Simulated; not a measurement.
# Sc on Pd(100): change of the work function, part 5 of 5

Wanted: Δφ(θ) for Sc/Pd(100), starting from the hollow site.

Plane-wave DFT, PBE, built-in PAW.

So far, work function, upper face (eV): step 2 (the clean slab) 5.10; step 5 (the covered slab, k-mesh 6×6×1, coverage 0.5 ML) 2.87; step 7 (the slab at 0.25 ML, atoms frozen) 2.60; step 8 (the substrate of the 0.25 ML cell alone) 5.11; step 9 (the adsorbate layer of the 0.25 ML cell alone) 3.46.

**10. Where the charge went at 0.25 ML (continued)**

The electrons moved below z oscillates, so the rows of the table below give means over windows of 1 Å about each position, cut where the curve ends. Its maxima inside the range that stand out by 2 % of the span (Å: e/Å²): 11.5: 1.6e-4, 12.7: 0.00113, 13.6: 0.00152, 15.2: -0.00403, 16.4: 0.00900, 17.1: 0.0104. Its minima: 12.2: -2.2e-4, 13.1: -3.4e-4, 14.7: -0.00524, 15.3: -0.00451, 16.7: 0.00835.

Planar mean, whole system less its parts. The electrons moved below z by z; means over each step:

z (Å), electrons moved below z (e/Å²) and a bar from the least value:
```
        6     0.0000 ##########
        7     0.0000 ##########
        8     0.0000 ##########
        9     0.0000 ##########
       10    -0.0001 #########
       11     0.0001 ##########
       12     0.0000 ##########
       13     0.0005 ###########
       14    -0.0002 #########
       15    -0.0045 
       16     0.0037 ##################
       17     0.0093 ##############################
       18     0.0043 ###################
       19     0.0007 ###########
       20     0.0001 ##########
       21     0.0000 ##########
       22     0.0000 ##########
```

**11. A changed input**

This step: plane-wave DFT, PBE, built-in PAW.

System of this step: Sc/Pd(100). The cell holds 18 atoms: 16 Pd and 2 Sc. Its edges and angles: a = 5.501 Å, b = 5.501 Å, c = 26.529 Å, α = 90.0°, β = 90.0°, γ = 90.0°. Vacuum lies along c. The cell carries charge −1.

A run with a changed input: it repeats the earlier run at 0.5 ML with total_charge to -1, basis.ecutrho_ratio to 6, scf.mixing.algorithm to broyden and scf.mixing.beta to 0.1.

File input.yaml:

```yaml
crystal:
  lattice:
    - [5.5012907576, 0.0, 0.0]
    - [0.0, 5.5012907576, 0.0]
    - [0.0, 0.0, 26.5291280958]
  atoms:
    - { symbol: Pd, position: [0.25, 0.25, 0.3392497472] }
    - { symbol: Pd, position: [0.0, 0.0, 0.412565387] }
    - { symbol: Pd, position: [0.25, 0.25, 0.4881411701] }
    - { symbol: Pd, position: [0.0, 0.0, 0.5628625981] }
    - { symbol: Pd, position: [0.25, 0.75, 0.3392497472] }
    - { symbol: Pd, position: [0.0, 0.5, 0.412565387] }
    - { symbol: Pd, position: [0.25, 0.75, 0.4881411701] }
    - { symbol: Pd, position: [0.0, 0.5, 0.5628625981] }
    - { symbol: Pd, position: [0.75, 0.25, 0.3392497472] }
    - { symbol: Pd, position: [0.5, 0.0, 0.412565387] }
    - { symbol: Pd, position: [0.75, 0.25, 0.4881411701] }
    - { symbol: Pd, position: [0.5, 0.0, 0.5628625981] }
    - { symbol: Pd, position: [0.75, 0.75, 0.3392497472] }
    - { symbol: Pd, position: [0.5, 0.5, 0.412565387] }
    - { symbol: Pd, position: [0.75, 0.75, 0.4881411701] }
    - { symbol: Pd, position: [0.5, 0.5, 0.5628625981] }
    - { symbol: Sc, position: [0.25, 0.25, 0.6607502528] }
    - { symbol: Sc, position: [0.75, 0.75, 0.6607502528] }
kpoints:
  mp_grid: { grid: [6, 6, 1] }
hamiltonian:
  xc: pbe
scf:
  occupations: { method: fermi_dirac, width: 0.1 }
  convergence: { dr2_threshold: 1.0e-08 }
  mixing: { algorithm: broyden, beta: 0.1 }
efield:
  axis: 3
  dipole_correction: true
  ramp_position: 0.97
  ramp_width: 0.06
relax:
  f_tol: 0.02
  max_steps: 60
  constraints: [{ sites: [0, 1, 4, 5, 8, 9, 12, 13] }]
output:
  bader: true
  dos: { projected: true, e_range: [-8, 4] }
  write_potential: true
  write_density: true
  volumetric_format: npy
total_charge: -1
basis:
  ecutrho_ratio: 6
```

Launch:

```bash
> dft run input.yaml --threads 4 --pin off --max-ram 12288MiB --backend cpu --events-out ev --progress --plain --runs-dir out
```

Output:

```text
Error: efield: with total_charge ≠ 0 without external_charges — the saw-weighted dipole of a charged cell depends on the ramp position (the isolated-slab reference a dipole correction restores does not exist for a charged slab), so the field energy is ill-defined under the jellium convention; neutralise the cell or drop the efield: block, which crystal.periodic lets a charged slab do
```

Elapsed: 0.03 s, on 4 threads of Arm Neoverse V1, shared host; peak memory 0.032 GiB.

The input was rejected at the start.

The program's message: “Error: efield: with total_charge ≠ 0 without external_charges — the saw-weighted dipole of a charged cell depends on the ramp position (the isolated-slab reference a dipole correction restores does no …”

**12. The same run with other settings**

System of this step: Pd(100). The cell holds 4 atoms: 4 Pd. Its edges and angles: a = 2.751 Å, b = 2.751 Å, c = 23.835 Å, α = 90.0°, β = 90.0°, γ = 90.0°. Vacuum lies along c.

An input spoilt on purpose, to show how the run answers: it repeats the earlier run at 0 ML with efield.axis from 3 to 0, and scf.max_iter set to 100.

File input.yaml:

```yaml
crystal:
  lattice:
    - [2.7506453788, 0.0, 0.0]
    - [0.0, 2.7506453788, 0.0]
    - [0.0, 0.0, 23.835]
  atoms:
    - { symbol: Pd, position: [0.5, 0.5, 0.3775959723] }
    - { symbol: Pd, position: [0.0, 0.0, 0.4591986574] }
    - { symbol: Pd, position: [0.5, 0.5, 0.5408013426] }
    - { symbol: Pd, position: [0.0, 0.0, 0.6224040277] }
kpoints:
  mp_grid: { grid: [11, 11, 1] }
hamiltonian:
  xc: pbe
scf:
  occupations: { method: fermi_dirac, width: 0.1 }
  convergence: { dr2_threshold: 1.0e-08 }
  max_iter: 100
efield:
  axis: 0
  dipole_correction: true
  ramp_position: 0.97
  ramp_width: 0.06
relax:
  f_tol: 0.02
  max_steps: 60
  constraints: [{ sites: [0, 1] }]
output:
  write_potential: true
  write_density: true
  volumetric_format: npy
```

Output:

```text
Error: invalid value for `efield.axis`: must be in [1, 3]; got 0
```

Run time: 0.03 s. Hardware: 4 threads; peak memory 0.031 GiB.

The input was rejected at the start.

The program's message: “Error: invalid value for `efield.axis`: must be in [1, 3]; got 0”

The fault put into the input: an axis of 0, outside the range 1 to 3.

**13. What came out**

```
work function of the clean face                                                           : 5.10 eV
work function at 0.11 ML                                                                  : 3.66 eV
work function at 0.25 ML                                                                  : 2.60 eV
work function at 0.5 ML                                                                   : 2.87 eV
dipole per adsorbate at 0.11 ML, positive end outwards                                    : 2.60 D
step of the potential from the moved charge at 0.25 ML, upper less lower side, atoms held : -2.51 eV
```

Sc lowers the work function of Pd(100) at the lowest coverage, by 1.44 eV: the adsorbate layer has its positive end outwards. The dipole per adsorbate falls from 2.60 to 0.89 D as the layer fills. Neighbouring dipoles depolarise each other, and heights and bonding change with coverage too. The work function passes a minimum near 0.25 ML among the coverages run and rises again. The slab has 4 layers, at the tabulated experimental lattice constant, one starting site was run, and quantum-size effects of a slab this thin can reach one or two tenths of an eV. The main runs have no spin polarisation; a magnetic state could lie lower and would change these results.

[Logs are printed without paths, hosts, clocks, repeated set-up lines and the standing remarks that a program may print on its own settings, such as how far it seeks lower states.]

[Hosts, paths, dates, database ids (printed as entryN), source tags and the programs' standing remarks are cut or masked in the printed files.]

[Maps of the electrostatic potential energy from the program leave out the sawtooth potential of an applied field or a dipole correction, so their vacuum need not be flat; planar profiles and work functions include it.]
